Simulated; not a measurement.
# From PBE to G0W0: PtS2 (1T monolayer)

Aim: the quasiparticle gap of PtS2 (1T monolayer), starting from PBE.

Main program and level: unnamed code; PBE, then G0W0 on it, plane waves, PAW.

## 1. The structure

The cell holds 3 atoms: 1 Pt and 2 S. Its edges and angles: a = 3.570 Å, b = 3.570 Å, c = 32.200 Å, α = 90.0°, β = 90.0°, γ = 120.0°. Vacuum lies along c.

Structure file:

```cif
data_structure
_symmetry_space_group_name_H-M 'P 1'
_symmetry_Int_Tables_number 1
_cell_length_a 3.5700
_cell_length_b 3.5700
_cell_length_c 32.2000
_cell_angle_alpha 90.000
_cell_angle_beta 90.000
_cell_angle_gamma 120.000
_cell_volume 355.40
loop_
_atom_site_label
_atom_site_type_symbol
_atom_site_fract_x
_atom_site_fract_y
_atom_site_fract_z
_atom_site_occupancy
Pt1 Pt 0.00000 0.00000 0.50000 1
S2 S 0.33333 0.66667 0.53851 1
S3 S 0.66667 0.33333 0.46149 1
```

The start is a generated structure, not a measured one. In the band run's own cell and settings the largest force is 0.06 eV/Å. Spin-orbit coupling is left out unless a step names it. The Coulomb interaction is cut off across the vacuum.

## 2. Relaxation

The structure is relaxed first.

This step: DFT, PBE-D3(BJ), plane waves, PAW; PAW set soft_1.

input.yaml reads:

```yaml
crystal:
  lattice:
    - [3.57, 0.0, 0.0]
    - [-1.785, 3.0917106915, 0.0]
    - [0.0, 0.0, 32.2]
  atoms:
    - { symbol: Pt, position: [0.0, 0.0, 0.5] }
    - { symbol: S, position: [0.3333333333, 0.6666666667, 0.5385093168] }
    - { symbol: S, position: [0.6666666667, 0.3333333333, 0.4614906832] }
  periodic: [true, true, false]
kpoints:
  mp_grid: { grid: [9, 9, 1] }
hamiltonian:
  xc: pbe
  dispersion: d3bj
  pseudopotentials: { kind: paw, paw: { folder: soft_1 } }
scf:
  occupations: { method: fermi_dirac, width: 0.02 }
relax:
  f_tol: 0.01
  max_steps: 100
  cell: {}
```

Launch:

```
dft run input.yaml --threads 4 --pin off --max-ram 17510MiB --backend cpu --events-out ev --progress --plain --runs-dir out
```

Numbers of over 12 decimals in the logs are rounded to 6 here.

What it wrote:

```text
Engine: dft, aarch64-unknown-linux-gnu
Pseudopotentials: kind: paw
Pseudopotential: Pt, paw, valence charge 18, recommended cutoff 420 eV (normal), soft_1/Pt.paw
Pseudopotential: S, paw, valence charge 6, recommended cutoff 420 eV (normal), soft_1/S.paw
Functional definition: PBE
  parameter kappa = 0.804
  parameter beta = 0.066725
  exchange = pbe_x(kappa = kappa, mu = beta*pi^2/3)
  correlation = pbe_c(beta = beta)
Crystal: 3 atoms, lattice volume = 355.405 Å³
Basis set: ecut = 420 eV, 6821 PW (Γ), exchange–correlation on 48×48×432 points (8 copies of the dense FFT grid, shifted against one another)
Bands: 19, of which v1, the nominal top of the filled ones, is band 15 counted from 1 (14 counted from 0)
Symmetry: 12 space group operations
Space group: P-3m1 (ITA 164), of the structure as read, at distance tolerance 7.1e-5 Å
k-points: 12 of 81
Non-local potential: Pt, projectors of the file, l = 0: 3, l = 1: 2, l = 2: 2, l = 3: 1
Non-local potential: S, projectors of the file, l = 0: 2, l = 1: 2, l = 2: 1
PAW form: soft (Blöchl's): semilocal exchange-correlation on the pseudo side does not see the compensation charge
PAW one-centre angular grid: Pt, 590 points (default); XC on 64 Gauss nodes
PAW one-centre angular grid: S, 110 points (default); XC on 64 Gauss nodes
Initial density: superposition of atomic densities (neutral atoms: chi_scale 0, normalization atom)
Initial wavefunctions: pseudopotential atomic-orbital guess
Functional: x = pbe(κ = 0.804, μ = 0.219515), c = pbe(β = 0.066725)
SCF iter   1: F=—  HF=-14332.092521 eV  |F-HF|=—  |Δ(HF+E_count)|=         —  Δρ=4.05e-2  dr2=7.15e0  ethr=3.10e-3  ⟨swp⟩=16.7  Hψ=2345  notcnv=0
preconditioner: auto → Resta (q_TF=auto, 1.807 Å⁻¹)  ε∞=2.0  [insulator: Δε(μ)=1.756 eV  Ē_g=9.142 eV  σ=0.020 eV  W_gap=1.00  n_scr=18 (ndim 8)  ℏωp=9.2 eV  f_vac=0.800  D(μ)=0.00/eV (n_scr^D=0)  ε∞_Penn≈2.0  vacuum switching on, ρ_ref=6.1e-3 e/Å³]
SCF iter   2: F=—  HF=-14331.722612 eV  |F-HF|=—  |Δ(HF+E_count)|=   3.70e-1  Δρ=2.72e-2  dr2=4.93e0  ethr=3.10e-3  ⟨swp⟩=5.1  Hψ=836  notcnv=0
SCF iter   3: F=—  HF=-14330.764269 eV  |F-HF|=—  |Δ(HF+E_count)|=   9.58e-1  Δρ=9.03e-3  dr2=9.71e-2  ethr=3.10e-3  ⟨swp⟩=4.8  Hψ=750  notcnv=0
SCF iter   4: F=—  HF=-14330.758723 eV  |F-HF|=—  |Δ(HF+E_count)|=   5.55e-3  Δρ=1.10e-3  dr2=6.54e-3  ethr=3.24e-4  ⟨swp⟩=3.8  Hψ=579  notcnv=0
SCF iter   5: F=—  HF=-14330.757162 eV  |F-HF|=—  |Δ(HF+E_count)|=   1.56e-3  Δρ=2.41e-4  dr2=1.41e-4  ethr=2.18e-5  ⟨swp⟩=3.5  Hψ=562  notcnv=0
SCF iter   6: F=—  HF=-14330.757215 eV  |F-HF|=—  |Δ(HF+E_count)|=   5.34e-5  Δρ=6.78e-5  dr2=2.10e-5  ethr=4.72e-7  ⟨swp⟩=3.7  Hψ=566  notcnv=0
SCF iter   7: F=—  HF=-14330.757271 eV  |F-HF|=—  |Δ(HF+E_count)|=   5.53e-5  Δρ=1.63e-5  dr2=1.43e-6  ethr=7.01e-8  ⟨swp⟩=3.2  Hψ=464  notcnv=0
SCF iter   8: F=-14330.757271 eV  HF=-14330.757271 eV  |F-HF|=1.03e-8  |Δ(HF+E_count)|=   1.32e-7  Δρ=1.63e-6  dr2=1.31e-8  ethr=3.33e-10  ⟨swp⟩=6.8  Hψ=1486  notcnv=0
SCF 1 converged in 8 iterations: F = -14330.757271 eV  dr2 = 1.31e-8
  greatest PAW one-centre occupation: 1.000 electrons in one spin orbital (limit 2), on the Pt atom at site 0 (counted from 0), in its partial waves of l = 0
relax step   1: F+E_penalty+E_count = -14330.75727068 eV  Δ(F+E_penalty+E_count) = +0.000e0 eV  max|allowed force component| = 1.765e-1 eV/Å  Δτ_max = 0.0000 Å  P = -1.387 N/m  Ω = 355.405 Å³  fix = [c, alpha, beta]  reactions: c -0.000 N/m  (8 SCF iters, dr2 threshold 1.00e-7 eV, accepted)
[...]
relax step   2: F+E_penalty+E_count = -14330.76459296 eV  Δ(F+E_penalty+E_count) = -7.322e-3 eV  max|allowed force component| = 2.941e-2 eV/Å  Δτ_max = 0.0037 Å  P = -0.092 N/m  Ω = 350.870 Å³  energy of the carried Pulay correction = +1.934e-4 eV  fix = [c, alpha, beta]  reactions: c -0.000 N/m  (6 SCF iters, dr2 threshold 3.00e-7 eV, accepted)
[...]
relax step   3: F+E_penalty+E_count = -14330.76487843 eV  Δ(F+E_penalty+E_count) = -2.855e-4 eV  max|allowed force component| = 1.546e-2 eV/Å  Δτ_max = 0.0078 Å  P = +0.015 N/m  Ω = 349.371 Å³  energy of the carried Pulay correction = +2.579e-4 eV  fix = [c, alpha, beta]  reactions: c +0.000 N/m  (5 SCF iters, dr2 threshold 5.41e-8 eV, accepted)
[...]
relax step   4: F+E_penalty+E_count = -14330.76490287 eV  Δ(F+E_penalty+E_count) = -2.444e-5 eV  max|allowed force component| = 1.590e-4 eV/Å  Δτ_max = 0.0023 Å  P = +0.000 N/m  Ω = 349.749 Å³  energy of the carried Pulay correction = +2.416e-4 eV  fix = [c, alpha, beta]  reactions: c +0.000 N/m  (5 SCF iters, dr2 threshold 1.49e-8 eV, accepted)
[...]
relax step   5: F+E_penalty+E_count = -14330.76466778 eV  Δ(F+E_penalty+E_count) = +2.351e-4 eV  max|allowed force component| = 3.007e-4 eV/Å  Δτ_max = 0.0000 Å  P = +0.001 N/m  Ω = 349.749 Å³  fix = [c, alpha, beta]  reactions: c +0.000 N/m  stress off target by 1.02e-3 N/m on what of the cell is left free  SCF on the basis re-selected at this cell (its energy is not comparable with the rows above)  (7 SCF iters)
basis re-selected at this cell: Δ(F+E_penalty+E_count) = +2.351e-4 eV, ΔP = +0.001 N/m vs the last step (what re-selecting the basis moved, of the pressure what is left beyond the Pulay correction that the steps carried, after the strain that the cell walked since its last selection, with what the two solves' SCF thresholds leave and, on support functions, any second-order correction that the steps lacked; it is no m [...]
SCF converged after 7 iterations
Free energy (F): -14330.764668 eV
Harris-Foulkes:  -14330.764668 eV  (|F-HF|=7.46e-11)
Internal energy: -14330.764668 eV  (E = F + TS)
E sigma→0 (E₀):  -14330.764668 eV
Fermi energy:    -5.456834 eV
--- Per-component energies (eV) ---
  E_band       = -807.752649
  E_kinetic    = 805.346243
  E_local      = -54724.387683  (includes V_loc(G=0)·N_el)
  E_nonlocal   = 271.799587
  E_hartree    = 26805.769265
  E_xc         = -409.289402
  E_vxc        = -435.666914  (∫ρ·V_xc dr)
  E_paw        = -10700.379704  (= ΣΔE_a)
  E_vpaw       = -336.383580  (= ΣTr[D̂ρ^β])
  E_aug_tail   = 0.001105  (compensation charges beyond the density's cutoff)
  E_ewald      = 23621.203390
  E_disp       = -0.827469  (pairwise vdW)
  E_smearing   = -0.000000  (= −TS)
  E_closure    = 0.000000  (closes the sum)
  Σ components = -14330.764668   (vs F -14330.764668, Δ=0.00e0)
--- Forces (eV/Å), atoms counted from 1 ---
  atom   1  Pt     0.00000000     0.00000000     0.00000000
  atom   2  S     -0.00000000    -0.00000000     0.00030066
  atom   3  S      0.00000000     0.00000000    -0.00030066
  max |Σ_I F_I| component: 2.31e-18 eV/Å
--- 2D stress c σ (N/m, compression-positive) ---
        0.001025       0.000000       0.000000
       -0.000000       0.001025       0.000000
        0.000000       0.000000       0.000000
  P = ½ c Tr σ = 0.0010 N/m
--- Relaxed structure (4 steps of the walk, 4 accepted, 1 SCFs on fresh bases) ---
  F+E_penalty+E_count = -14330.76466778 eV   max|allowed force component| = 3.007e-4 eV/Å   (the final SCF, on the basis selected at the relaxed cell)
  cell:  # Å, volume = 349.7494 Å³
    - [3.541484, 0.0, 0]
    - [-1.770742, 3.067015, 0]
    - [0, 0, 32.2]
  atoms:
    - { symbol: Pt, position: [0, 0, 0.5] }
    - { symbol: S, position: [0.333333, 0.666667, 0.538565] }
    - { symbol: S, position: [0.666667, 0.333333, 0.461435] }
```

Wall time 6.3 s (4 threads of Arm Neoverse V1, shared host); peak memory 0.59 GiB.

Relaxation path:

```csv
step,energy less that of the first step (eV),largest force component (eV/Å),volume (Å³)
1,0.0000,0.1765,355.40
2,-0.0073,0.0294,350.87
3,-0.0076,0.0155,349.37
4,-0.0076,0.0002,349.75
5*,-0.0074,0.0003,349.75
```

Relaxation steps marked * repeat the geometry before them on a plane-wave basis chosen anew for their cell, so energy and pressure can jump there.

Forces are held to the 12 operations that the run works with; a distortion that breaks them can't arise in this run.

```csv
cell as run,before,after,change
a (Å),3.570,3.541,-0.8 %
b (Å),3.570,3.541,-0.8 %
```

Final coordinates:

```xyz
3
Lattice="3.5415 0.0000 0.0000 -1.7707 3.0670 0.0000 0.0000 0.0000 32.2000" Properties=species:S:1:pos:R:3
Pt    0.0000    0.0000   16.1000
S     0.0000    2.0447   17.3418
S     1.7707    1.0223   14.8582
```

## 3. Bands along the symmetry lines

Levels along a band path and on the mesh show where this functional puts the band edges.

This step: DFT, PBE, plane waves, PAW; PAW set soft_1.

The cell differs from the one that the last finished run ended in (c 32.200 → 28.200 Å).

input.yaml reads:

```yaml
crystal:
  lattice:
    - [3.5414836412, 0.0, 0.0]
    - [-1.7707418206, 3.0670148003, 0.0]
    - [0.0, 0.0, 28.2]
  atoms:
    - { symbol: Pt, position: [0.0, 0.0, 0.5] }
    - { symbol: S, position: [0.3333333333, 0.6666666667, 0.5440355586] }
    - { symbol: S, position: [0.6666666667, 0.3333333333, 0.4559644414] }
  periodic: [true, true, false]
kpoints:
  mp_grid: { grid: [6, 6, 1] }
  band_path:
    path:
      - [0, 0, 0]
      - [0.5, 0, 0]
      - [0.3333333333333, 0.3333333333333, 0]
      - [0, 0, 0]
    npoints: 10
hamiltonian:
  xc: pbe
  pseudopotentials: { kind: paw, paw: { folder: soft_1 } }
scf:
  occupations: { method: fermi_dirac, width: 0.02 }
  n_extra_bands: 5
output:
  eigenvalues: true
  forces: true
  stress: true
  write_density: true
  write_potential: true
  elf: true
  volumetric_format: npy
```

What it wrote:

```text
[...]
Crystal: 3 atoms, lattice volume = 306.302 Å³
Basis set: ecut = 420 eV, 5945 PW (Γ), exchange–correlation on 48×48×384 points (8 copies of the dense FFT grid, shifted against one another)
Bands: 20, of which v1, the nominal top of the filled ones, is band 15 counted from 1 (14 counted from 0)
Symmetry: 12 space group operations
[...]
k-points: 7 of 36
[...]
SCF iter   1: F=—  HF=-14331.268263 eV  |F-HF|=—  |Δ(HF+E_count)|=         —  Δρ=4.35e-2  dr2=7.10e0  ethr=3.10e-3  ⟨swp⟩=16.9  Hψ=1433  notcnv=0
[...]
SCF iter   9: F=-14329.938180 eV  HF=-14329.938180 eV  |F-HF|=1.15e-8  |Δ(HF+E_count)|=   7.86e-8  Δρ=3.87e-6  dr2=2.55e-8  ethr=3.33e-10  ⟨swp⟩=29.1  Hψ=1710  notcnv=0
SCF 1 converged in 9 iterations: F = -14329.938180 eV  dr2 = 2.55e-8
[...]
NSCF: frozen V_eff on 31 k-points
WARN: The input density's exchange-correlation potential varies sharply where the density is thin. Do not read a vacuum level from v_tot or v_xc, or from such a field of the output density. On a cell that repeats whose density bears no net charge and no dipole along the vacuum's axis use v_es (v_loc + v_h of the components); under efield.dipole_correction with no amplitude use v_es + v_field, which holds any external [...]
SCF converged after 9 iterations
Free energy (F): -14329.938180 eV
[...]
Internal energy: -14329.938180 eV  (E = F + TS)
E sigma→0 (E₀):  -14329.938180 eV
Fermi energy:    -5.318531 eV
[...]
--- Forces (eV/Å), atoms counted from 1 ---
  atom   1  Pt    -0.00000000     0.00000000     0.00000000
  atom   2  S     -0.00000000    -0.00000000     0.06354869
  atom   3  S      0.00000000     0.00000000    -0.06354869
  max |Σ_I F_I| component: 2.31e-18 eV/Å
--- 2D stress c σ (N/m, compression-positive) ---
        1.287543      -0.000000       0.000000
       -0.000000       1.287543       0.000000
        0.000000       0.000000       0.000000
  P = ½ c Tr σ = 1.2875 N/m
--- Band table (eV; the first three rows and the last of 7) ---
  k-point 0: bands = [... 11 lower, -7.1739, -7.0594, -6.5916, -6.5916, -3.1068, -3.1068, -0.9169 (-0.9173°), -0.5583, ... 1 higher]
  k-point 1: bands = [... 11 lower, -8.0826, -6.6556, -6.5235, -6.3693, -4.2810, -3.4442, -0.2284 (-0.2297°), -0.0346, ... 1 higher]
  k-point 2: bands = [... 11 lower, -8.4692, -7.5312, -7.1642, -6.7911, -4.1526, -3.4846, -0.6172, 1.0063, ... 1 higher]
  k-point 6: bands = [... 11 lower, -8.8132, -8.6501, -7.0467, -7.0467, -4.1752, -4.1752, 0.5212, 2.6074, ... 1 higher]
  ° read free of the cell's end (the report's vacuum.weakly_bound_levels)
```

Wall time 2.3 s (4 threads); peak memory 0.52 GiB.

In the SCF lines HF is the Harris–Foulkes energy and dr2 the Hartree energy of the density residual, in eV; the loop may stop once dr2 is under the threshold and the program's other checks hold. Hψ counts applications of the Hamiltonian.

This step gave:

| Property | Result |
| --- | --- |
| filled bands | 15 |
| gap | 1.819 eV |
| valence top at | k = (0.150, 0.000, 0.000) |
| conduction bottom at | k = (0.250, 0.000, 0.000) |
| least direct gap | 1.939 eV |
| cell height | 28.20 Å |
| thickness between outer atoms | 2.484 Å |
| ionisation potential (top face) | 6.360 eV |
| electron affinity (top face) | 4.542 eV |

Over mesh and path the gap is 1.819 eV, from k = (0.150, 0.000, 0.000) to k = (0.250, 0.000, 0.000). The least direct gap found is 1.939 eV, at k = (0.200, 0.000, 0.000). On the 6×6×1 mesh alone the same run gives 2.081 eV, so that mesh misses an edge of PBE: 2.081 − 1.819 = +0.262 eV. The program's warnings for this run: xc potential rough in thin density.

The electronic bands at the labelled points (eV, zero at the top of the highest nominally filled band):

```csv
point,band 12,band 13,band 14,band 15,band 16,band 17,band 18,band 19
Γ,-0.81,-0.70,-0.23,-0.23,3.25,3.25,5.44,5.80
halfway,-2.02,-0.43,-0.35,-0.15,1.82,2.81,6.25,6.78
M,-2.11,-1.96,-1.67,-1.42,2.89,3.03,5.53,6.75
halfway,-2.23,-2.22,-1.09,-0.73,2.32,2.68,6.25,7.83
K,-2.45,-2.29,-0.69,-0.69,2.19,2.19,6.88,8.97
halfway,-2.05,-0.80,-0.45,0.00,2.11,2.22,6.94,7.00
Γ,-0.81,-0.70,-0.23,-0.23,3.25,3.25,5.44,5.80
```

Valence density in the ca plane at fractional y = 0.000, with atoms of Pt within 0.2 Å of it. It is the smooth field of the valence electrons, not physical close to the nuclei.

Ten steps, logarithmic in the rise over the least value, from '0' (0 e/Å³) to '9' (11 e/Å³), each cell a mean:
```
00000000000000000001247998631000000000000000
00000000000000000001235776421100000000000000
00000000000000000011233443322100000000000000
00000000000000000012332222332210000000000000
00000000000000000012332222332210000000000000
00000000000000000012233333332110000000000000
00000000000000000001234554321100000000000000
00000000000000000001236887521000000000000000
00000000000000000001248999631000000000000000
```
Columns run along c (16.0 Å, from fractional 0.19 to 0.76 of the cell), rows up along a (3.5 Å). Atoms in or near the plane, at fractional coordinates: Pt at (0.50, 0.00).

ELF in the ca plane at fractional y = 0.000, with atoms of Pt within 0.2 Å of it. It is the smooth field of the valence electrons, not physical close to the nuclei.

Ten even steps from '0' (0.00) to '9' (0.70), each cell a mean:
```
00000000000000000001357887642000000000000000
00000000000000000012334675433110000000000000
00000000000000001356764344576542100000000000
00000000000000014789985324799975200000000000
00000000000000024799986224799986310000000000
00000000000000013578875334788764100000000000
00000000000000000134544554454321000000000000
00000000000000000001346786532100000000000000
00000000000000000001368888742000000000000000
```
Columns run along c (16.0 Å, from fractional 0.19 to 0.76 of the cell), rows up along a (3.5 Å). Atoms in or near the plane, at fractional coordinates: Pt at (0.50, 0.00).

[end of part 1 of 2]

[Paths, hosts, dates, memory and timing lines, banners, echoed tables and standing remarks are left out of the program output.]

[Logs are printed without paths, hosts, clocks, repeated set-up lines and the standing remarks that a program may print on its own settings, such as how far it seeks lower states.]

[Runs of the session that timed out or met a known fault of the program may be left out.]

[Cells called generated may have been cut or substituted from an entry of the Crystallography Open Database or the Materials Project.]

[Hosts, paths, dates, database ids (printed as entryN), source tags and the programs' standing remarks are cut or masked in the printed files.]
